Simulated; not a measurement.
# Lattice dynamics of Au2S (model cell, started as antifluorite), part 2 of 2

Aim: the phonons of Au2S (model cell, started as antifluorite) at a cell relaxed beforehand at this level. After the zone centre comes a 4×4×4 q mesh on a 12×12×12 k mesh.

DFT PBE, scalar-relativistic, plane waves, PAW.

So far. Step 2 (Linear response at the zone centre): Before it was imposed, the acoustic sum rule was missed by 3.4e-5 eV/Å². Small misses are needed for a sound result but don't prove that mesh and cutoff are converged. The lowest optical mode is imaginary, 223.6i cm⁻¹, so the energy falls along it.

The structure was built from a prototype and need not be the compound's stable phase.

## 3. The dispersion

Stability and thermal properties need the whole zone. Linear response on a 4×4×4 q mesh gives force constants as far as a supercell of that size would.

The input, input.yaml:

```yaml
crystal:
  lattice:
    - [0.0, 3.1084805263, 3.1084805263]
    - [3.1084805263, 0.0, 3.1084805263]
    - [3.1084805263, 3.1084805263, 0.0]
  atoms:
    - { symbol: S, position: [0.0, 0.0, 0.0] }
    - { symbol: Au, position: [0.25, 0.25, 0.25] }
    - { symbol: Au, position: [0.75, 0.75, 0.75] }
kpoints:
  mp_grid: { grid: [12, 12, 12] }
hamiltonian:
  xc: pbe
scf:
  occupations: { method: methfessel_paxton, width: 0.15 }
output:
  eigenvalues: true
phonons:
  method: dfpt
  qmesh: [4, 4, 4]
  temperatures: { t_max: 1000, t_step: 50 }
  qpath:
    path:
      - [[0.0, 0.0, 0.0], [0.5, 0.0, 0.5], [0.625, 0.25, 0.625]]
      - [[0.375, 0.375, 0.75], [0.0, 0.0, 0.0], [0.5, 0.5, 0.5], [0.5, 0.25, 0.75], [0.5, 0.0, 0.5]]
    npoints: 10
```

The run is started by

```sh
dft run input.yaml --threads 4 --pin off --max-ram 7168MiB --backend cpu --events-out ev --progress --plain --runs-dir out
```

Numbers of over 12 decimals in the logs are rounded to 6 here.

Log:

```text
Warning: phonons: the dynamical matrix that this run interpolates holds no multipole term above the dipole-dipole one, and a site of this crystal is no centre of inversion, so its interpolated transverse optical and acoustic branches and sound speeds can stay off near Gamma, and the density of states and the thermodynamics with them. What a run solves at a wave vector of phonons.qpoints, Gamma apart, where the deck admits one, is free of this, and under fd what a larger phonons.supercell samples
[...]
Crystal: 3 atoms, lattice volume = 60.072 Å³
Basis set: ecut = 420 eV, 1211 PW (Γ), exchange–correlation on 60×60×60 points (8 copies of the dense FFT grid, shifted against one another)
Bands: 27, of which v1, the nominal top of the filled ones, is band 22 counted from 1 (21 counted from 0)
Symmetry: 48 space group operations
k-points: 72 of 1728
[...]
SCF iter   1: F=—  HF=-27199.456995 eV  |F-HF|=—  |Δ(HF+E_count)|=         —  Δρ=2.83e-3  dr2=8.88e-3  ethr=1.77e-3  ⟨swp⟩=5.1  Hψ=7935  notcnv=0
[...]
SCF iter   8: F=-27199.456200 eV  HF=-27199.456200 eV  |F-HF|=7.28e-12  |Δ(HF+E_count)|=  3.64e-11  S|Δr|=    0.00e0  Δρ=6.32e-8  dr2=5.65e-13  ethr=1.00e-12  ⟨swp⟩=7.3  Hψ=9015  notcnv=0
SCF 1 converged in 8 iterations: F = -27199.456200 eV  dr2 = 5.65e-13
[...]
iter 1 solved again at ethr=4.00e-8 eV; its pass at ethr=3.10e-3 eV (dr2=1.76e-5 eV) is discarded
SCF iter   1: F=—  HF=-27199.456200 eV  |F-HF|=—  |Δ(HF+E_count)|=         —  Δρ=3.67e-7  dr2=9.04e-11  ethr=4.00e-8  ⟨swp⟩=3.8  Hψ=12785  notcnv=0
eigensolver tolerance schedule: the retry pair's looser diagonalisation over-reported the residual by 194812.25 of it (diagonalisation noise at an unbounded share of the residual, at the tolerance the schedule requests for it); recorded, not acted on — ethr = c·dr2/N_el stays at c = 1.0e-1
[...]
SCF iter   2: F=—  HF=-27199.456200 eV  |F-HF|=—  |Δ(HF+E_count)|=   5.04e-7  S|Δr|=    0.00e0  Δρ=3.58e-7  dr2=9.88e-11  ethr=1.00e-12  ⟨swp⟩=4.2  Hψ=5631  notcnv=0
[...]
SCF iter   5: F=-27199.456200 eV  HF=-27199.456200 eV  |F-HF|=3.64e-12  |Δ(HF+E_count)|=  7.28e-12  S|Δr|=    0.00e0  Δρ=5.69e-8  dr2=2.23e-12  ethr=1.00e-12  ⟨swp⟩=2.0  Hψ=3802  notcnv=0
SCF 2 converged in 5 iterations: F = -27199.456200 eV  dr2 = 2.23e-12
phonons: the bands overlap, so this run is a metal and interpolates without the dipole-dipole term. If the crystal is really an insulator or semiconductor, its LO-TO splitting is missing
NSCF: frozen V_eff on 72 k-points
[...]
DFPT response loops at q = (0, 0, 0) (fractional): preconditioner auto → Kerker (q_TF=auto, 2.590 Å⁻¹) (partly filled bands, converged f_vac=0.047); β = 1.00, the filter's whole step (`scf.mixing.beta` (0.50) is not read by the response loops under this deck's `scf.mixing.preconditioner`; to damp them name `kerker` or `kerker_dos`, under which they read `scf.mixing.beta`, and type it under 1.00, their step now; both keys bind the ground state too); Broyden in place of MSR1
[...]
phonons.qmesh, q = [0.0000, 0.2500, -0.5000]: its response loops start from zero, take more passes and end by a threshold: the memory limit or budget leaves too little room for the subspace of the ground state's own states beside the solves, or none could be made (phonons.method)
[...]
SCF converged after 8 iterations
[...]
Free energy (F): -27199.456200 eV
[...]
Internal energy: -27199.456257 eV  (E = F + TS)
E sigma→0 (E₀):  -27199.456214 eV
Entropy (-TS):   0.000058 eV (0.019 meV/atom)
Fermi energy:    13.312241 eV
[...]
--- Band table (eV; the first three rows and the last of 72) ---
  k-point 0: bands = [... 18 lower, 11.4698, 11.4698, 13.4662, 13.4662, 13.4662, 17.1888, 17.1888, 17.1888, ... 1 higher]
  k-point 1: bands = [... 18 lower, 11.3793, 11.3793, 13.3896, 13.4249, 13.4249, 16.5036, 17.3646, 17.3646, ... 1 higher]
  k-point 2: bands = [... 18 lower, 11.1325, 11.1325, 13.0523, 13.3386, 13.3386, 15.8930, 17.8082, 17.8082, ... 1 higher]
  k-point 71: bands = [... 18 lower, 10.2162, 10.3989, 11.7143, 11.7143, 16.3682, 16.3682, 17.5761, 18.0486, ... 1 higher]
--- Phonons (Γ-DFPT): 2 representative perturbations + reference (Σ response iterations 6) ---
  ASR residual: 3.703e-5 → 0.000e0 eV/Å²; symmetrization residual: 3.573e-6 eV/Å²
  ASR residual per site (eV/Å²): 1.73e-5 3.70e-5 3.70e-5
  Γ frequencies (cm⁻¹): -223.55 -223.55 -223.55 0.00 0.00 0.00 24.29 24.29 24.29
--- Phonons (arbitrary-q DFPT): 8 irreducible q on the 4×4×4 mesh ---
  q = [0.0000, 0.0000, 0.0000] (star 1, of the zone-centre solve; hermiticity 1.31e-6, symmetrization 9.08e-13): -223.55 -223.55 -223.55 -0.00 -0.00 0.00 24.29 24.29 24.29
  q = [0.0000, 0.0000, 0.2500] (star 8, 2 solved perturbations on 936 of 1728 k-point pairs; hermiticity 2.78e-6, symmetrization 4.73e-12): -153.73 -153.73 -48.36 -21.10 -21.10 33.86 35.11 35.11 112.77
[...]
q = [0.0000, 0.2500, 0.2500] (star 6, 4 solved perturbations in 1608 linear systems a pass and spin channel, the states on 510 of 1728 k-point pairs; hermiticity 1.53e-5, symmetrization 2.07e-12): -97.04 -97.04 -23.97 -23.97 -11.21 23.42 59.87 59.87 106.15
[...]
sum rule: each row above includes the acoustic sum rule's correction from the zone centre's row sums; it moved no ω² by more than (0.38 cm⁻¹)²
  mesh force constants: q→R imaginary residual 1.21e-17; ASR residual 3.703e-5 → 0.000e0 eV/Å²; symmetrization residual 5.551e-16 eV/Å²
  interpolated dispersion: 62 rows × 9 modes
  density of states and harmonic sums: on the 20×20×20 q-mesh, interpolated from the force constants of a 4×4×4 supercell (no non-analytic term)
  largest difference from the sums on the solved wave vectors: F 3.51e-2 eV, S 4.77e-5 and C_V 1.42e-5 eV/K
  zero-point energy: 0.024165 eV/cell   skipped modes (ω ≤ 0): 1117, of them read as no rigid motion or as one in doubt: 1114 (4.307e0 modes/cell left out, lowest -223.55 cm⁻¹)   left out of the sums: 4.79e-1 of the cell's modes: C_V's classical limit lies that fraction below 3 k_B per atom; for a crystal, a wire or a layer, F and S can be off by more, and a phonons.interpolated_qmesh denser along its periods is the remedy for the sampling
```

Wall time 15 min (4 threads of Arm Neoverse V1, shared host); peak memory 4.5 GiB.

This step gave:

```
sum-rule residual before enforcement                    : 3.70e-5 eV/Å²
lowest frequency on the path                            : -223.5 cm⁻¹
highest frequency on the path or at a solved wavevector : 194.9 cm⁻¹
lowest mode on the q mesh (acoustic modes at Γ apart)   : -223.6 cm⁻¹
```

Frequencies (cm⁻¹) solved at each irreducible wavevector; negative means imaginary. Frequencies by wavevector, by row:

| q in reciprocal lattice units | star | mode 1 | mode 2 | mode 3 | mode 4 | mode 5 | mode 6 | mode 7 | mode 8 | mode 9 |
| --- | --- | --- | --- | --- | --- | --- | --- | --- | --- | --- |
| 0 0 0 | 1 | -223.6 | -223.6 | -223.6 | 0 | 0 | 0 | 24.3 | 24.3 | 24.3 |
| 0 0 0.25 | 8 | -153.7 | -153.7 | -48.4 | -21.1 | -21.1 | 33.9 | 35.1 | 35.1 | 112.8 |
| 0 0 -0.5 | 4 | -113.1 | -113.1 | -51 | -26.6 | -26.6 | 28.4 | 28.4 | 57.9 | 186.4 |
| 0 0.25 0.25 | 6 | -97 | -97 | -24 | -24 | -11.2 | 23.4 | 59.9 | 59.9 | 106.2 |
| 0 0.25 -0.5 | 24 | -46.2 | -45.2 | -25.7 | -7 | 9.3 | 58.3 | 85.1 | 128.9 | 175.4 |
| 0 0.25 -0.25 | 12 | -44.2 | -39.7 | -25.2 | -18.5 | -11.2 | 28.3 | 53.6 | 123.4 | 156.6 |
| 0 -0.5 -0.5 | 3 | -52.5 | -52.5 | -38.3 | 15.3 | 15.3 | 66 | 116.7 | 116.7 | 194.9 |
| 0.25 -0.5 -0.25 | 6 | -43.5 | -37.5 | -21.2 | -21.2 | 25.3 | 62 | 151.8 | 163.1 | 163.1 |

Interpolated from a 4×4×4 q mesh. The phonon branches at the labelled points (cm⁻¹):

| point | branch 1 | branch 2 | branch 3 | branch 4 | branch 5 | branch 6 | branch 7 | branch 8 | branch 9 |
| --- | --- | --- | --- | --- | --- | --- | --- | --- | --- |
| Γ | -224 | -224 | -224 | 0 | 0 | 0 | 24 | 24 | 24 |
| halfway | -97 | -97 | -24 | -24 | -11 | 23 | 60 | 60 | 106 |
| X | -52 | -52 | -38 | 15 | 15 | 66 | 117 | 117 | 195 |
| halfway | -49 | -44 | -40 | 14 | 18 | 64 | 116 | 133 | 191 |
| U | -43 | -43 | -36 | 7 | 22 | 62 | 111 | 160 | 179 |
| jump to K | -43 | -43 | -36 | 7 | 22 | 62 | 111 | 160 | 179 |
| halfway | -118 | -76 | -27 | -23 | -20 | 29 | 41 | 68 | 123 |
| Γ | -224 | -224 | -224 | 0 | 0 | 0 | 24 | 24 | 24 |
| halfway | -154 | -154 | -48 | -21 | -21 | 34 | 35 | 35 | 113 |
| L | -113 | -113 | -51 | -27 | -27 | 28 | 28 | 58 | 186 |
| halfway | -48 | -42 | -22 | -14 | 19 | 58 | 76 | 111 | 181 |
| W | -44 | -38 | -21 | -21 | 25 | 62 | 152 | 163 | 163 |
| halfway | -44 | -41 | -39 | 3 | 22 | 64 | 131 | 135 | 187 |
| X | -52 | -52 | -38 | 15 | 15 | 66 | 117 | 117 | 195 |

The phonon branches as a text plot (rows in cm⁻¹):

```
    186 |         *********                    *********    *****
    169 |        *         ****               *         ****
    151 |       *       *** *  *             *          *****
    134 |              *     **                        *     **
    116 |         *********     *           *         * *      **
     99 |      * *         *   *                       *
     82 |       *           *    *                   **
     64 |    *** ************   * **       *    *****************
     47 |   *** *            ********     *  ***    **
     29 |****  *         ****************************  *******
     12 | *  **     *******         **  **            *       ***
     -6 |***   *  **       **       ******           ***    **
    -23 |   ******           *******      *******************
    -40 |        ***************            ****     ************
    -58 |       *   ****         *              ******         **
    -75 |                      **                   *
    -93 |    ***                           *       *
   -110 |                       *              ****
   -128 |    **                  ***         **
   -145 |   *                    *        * *
   -162 |                         **
   -180 |   *                     ***      *
   -197 |  *                        *    **
   -215 |**                          *****
         Γ           X  U|K            Γ         L        W     X
```

Tetrahedra on a 20×20×20 mesh, mean over bins of 5 cm-1. Interpolated from a 4×4×4 q mesh. The phonon density of states by wavenumber; read off at these points:

wavenumber (cm⁻¹), phonon density of states (1/cm⁻¹/cell) and a bar:
```
     -222      0.000 
     -208      0.001 
     -192      0.002 
     -178      0.003 #
     -162      0.003 #
     -152      0.004 #
     -138      0.004 #
     -122      0.006 #
     -108      0.009 ##
      -92      0.009 ##
      -78      0.009 ##
      -62      0.011 ##
      -48      0.085 ###################
      -42      0.117 ##########################
      -32      0.032 #######
      -22      0.136 ##############################
      -18      0.081 ##################
       -8      0.021 #####
        8      0.017 ####
       22      0.059 #############
       38      0.028 ######
       52      0.042 #########
       58      0.079 #################
       68      0.015 ###
       82      0.012 ###
       98      0.014 ###
      112      0.019 ####
      128      0.016 ####
      138      0.016 ###
      152      0.015 ###
      168      0.019 ####
      178      0.040 #########
      182      0.026 ######
      198      0.000
```

The partial phonon density of states has structure finer than the step of the table below, so its rows give means over 20 cm⁻¹, whole bins alone (the curve runs from -234 to 210 cm⁻¹). Peaks (cm⁻¹: height): Au -43.9: 0.0955, -21.6: 0.114, 25.8: 0.0589, 59.2: 0.0709; S -108.1: 0.0109, -43.9: 0.0148, 84.3: 0.0129, 106.7: 0.0180, 176.4: 0.0348.

Phonopy on the run's constants, 15x15x15 mesh, Gaussian sigma 3.2 cm-1. Interpolated from a 4×4×4 q mesh. Partial phonon density of states against wavenumber; means over each step; values in 1/cm⁻¹/cell:

| wavenumber (cm⁻¹) | Au | S |
| --- | --- | --- |
| -220 | 4.2e-5 | 5.1e-4 |
| -200 | 1.3e-4 | 0.00146 |
| -180 | 2.4e-4 | 0.00246 |
| -160 | 2.5e-4 | 0.00251 |
| -140 | 5.2e-4 | 0.00431 |
| -120 | 6.3e-4 | 0.00509 |
| -100 | 0.00100 | 0.00777 |
| -80 | 0.00175 | 0.00625 |
| -60 | 0.0100 | 0.00797 |
| -40 | 0.0614 | 0.00970 |
| -20 | 0.0792 | 0.00323 |
| 0 | 0.0152 | 4.4e-4 |
| 20 | 0.0419 | 7.0e-4 |
| 40 | 0.0302 | 0.00237 |
| 60 | 0.0433 | 0.00403 |
| 80 | 0.00484 | 0.00947 |
| 100 | 0.00276 | 0.0104 |
| 120 | 0.00279 | 0.0155 |
| 140 | 0.00145 | 0.0138 |
| 160 | 0.00109 | 0.0160 |
| 180 | 0.00128 | 0.0247 |

Symmetry leaves 8 wavevectors to solve. The lowest mode among them, the acoustic zeros apart, lies at Γ and is imaginary, 223.6i cm⁻¹, so the energy falls along it.

## 4. Another isotope

An isotope changes the mass and not the force constants, so no new electronic calculation is needed; the shifts show which modes move this element.

The same force constants with the mass of S changed from 32.060 to 33.968 u (phonopy, no LO-TO term). Both lists are sorted by frequency; levels can cross, so a row need not hold one and the same mode. Modes under 3 cm⁻¹ are left out. Isotope shifts, by row:

| q | rank | natural mass (cm⁻¹) | changed mass (cm⁻¹) |
| --- | --- | --- | --- |
| 0 0 0 | 1 | -223.6 | -217.7 |
| 0 0 0 | 2 | -223.6 | -217.7 |
| 0 0 0 | 3 | -223.6 | -217.7 |
| 0 0 0 | 7 | 24.29 | 24.29 |
| 0 0 0 | 8 | 24.29 | 24.29 |
| 0 0 0 | 9 | 24.29 | 24.29 |
| 0 0 0.25 | 1 | -153.7 | -149.7 |
| 0 0 0.25 | 2 | -153.7 | -149.7 |
| 0 0 0.25 | 3 | -48.36 | -48.07 |
| 0 0 0.25 | 4 | -21.1 | -21.06 |
| 0 0 0.25 | 5 | -21.1 | -21.06 |
| 0 0 0.25 | 6 | 33.86 | 33.86 |
| 0 0 0.25 | 7 | 35.11 | 35.09 |
| 0 0 0.25 | 8 | 35.11 | 35.09 |
| 0 0 0.25 | 9 | 112.8 | 110.2 |
| 0 0 -0.5 | 1 | -113.1 | -109.9 |
| 0 0 -0.5 | 2 | -113.1 | -109.9 |
| 0 0 -0.5 | 3 | -50.99 | -50.88 |
| 0 0 -0.5 | 4 | -26.65 | -26.63 |
| 0 0 -0.5 | 5 | -26.65 | -26.63 |
| 0 0 -0.5 | 6 | 28.42 | 28.42 |
| 0 0 -0.5 | 7 | 28.42 | 28.42 |
| 0 0 -0.5 | 8 | 57.87 | 57.87 |
| 0 0 -0.5 | 9 | 186.4 | 181.5 |
| 0 0.25 0.25 | 1 | -97.04 | -94.91 |
| 0 0.25 0.25 | 2 | -97.04 | -94.91 |
| 0 0.25 0.25 | 3 | -23.97 | -23.94 |
| 0 0.25 0.25 | 4 | -23.97 | -23.94 |
| 0 0.25 0.25 | 5 | -11.21 | -11.21 |
| 0 0.25 0.25 | 6 | 23.42 | 23.37 |
| 0 0.25 0.25 | 7 | 59.87 | 59.55 |
| 0 0.25 0.25 | 8 | 59.87 | 59.55 |
| 0 0.25 0.25 | 9 | 106.2 | 103.3 |

A mode of this element alone would shift by -2.85 %. The highest zone-centre frequency without the field goes from 24.3 to 24.3 cm⁻¹ (+0.0 %).

## 5. What came out

```
space group (within 0.01 Å)                             : Fm-3m
volume per atom                                         : 20.0 Å³
electronic character                                    : no gap on this mesh
highest optical mode at the zone centre (no LO-TO term) : 24.3 cm⁻¹
lowest optical zone-centre mode                         : -224 cm⁻¹
lowest mode on the q mesh (acoustic modes at Γ apart)   : -224 cm⁻¹
highest frequency on the path or at a solved wavevector : 195 cm⁻¹
imaginary modes on the 4×4×4 q mesh                     : yes
```

**Reading.** Modes are clearly imaginary (beyond 10i cm⁻¹) at 8 of the 8 irreducible wavevectors, most at Γ (223.6i cm⁻¹), so this structure is not a minimum of the energy. The optical modes at Γ span -224 to 24 cm⁻¹ (negative means imaginary). The highest mode in this list at Γ, 24.3 cm⁻¹, is mostly motion of Au (100 % of the kinetic energy). With no gap, or one that is small against the smearing, the frequencies hang on the k mesh and the smearing, most of all near Kohn anomalies. Spin-orbit coupling is left out, which can matter for the heavy elements here. The starting cell was built on a prototype and not taken from a measurement, so the phase need not exist. These are harmonic frequencies at zero temperature: anharmonic shifts, linewidths and thermal expansion are left out.

[Logs are printed without paths, hosts, clocks, repeated set-up lines and the standing remarks that a program may print on its own settings, such as how far it seeks lower states.]

[Hosts, paths, dates, database ids (printed as entryN), source tags and the programs' standing remarks are cut or masked in the printed files.]
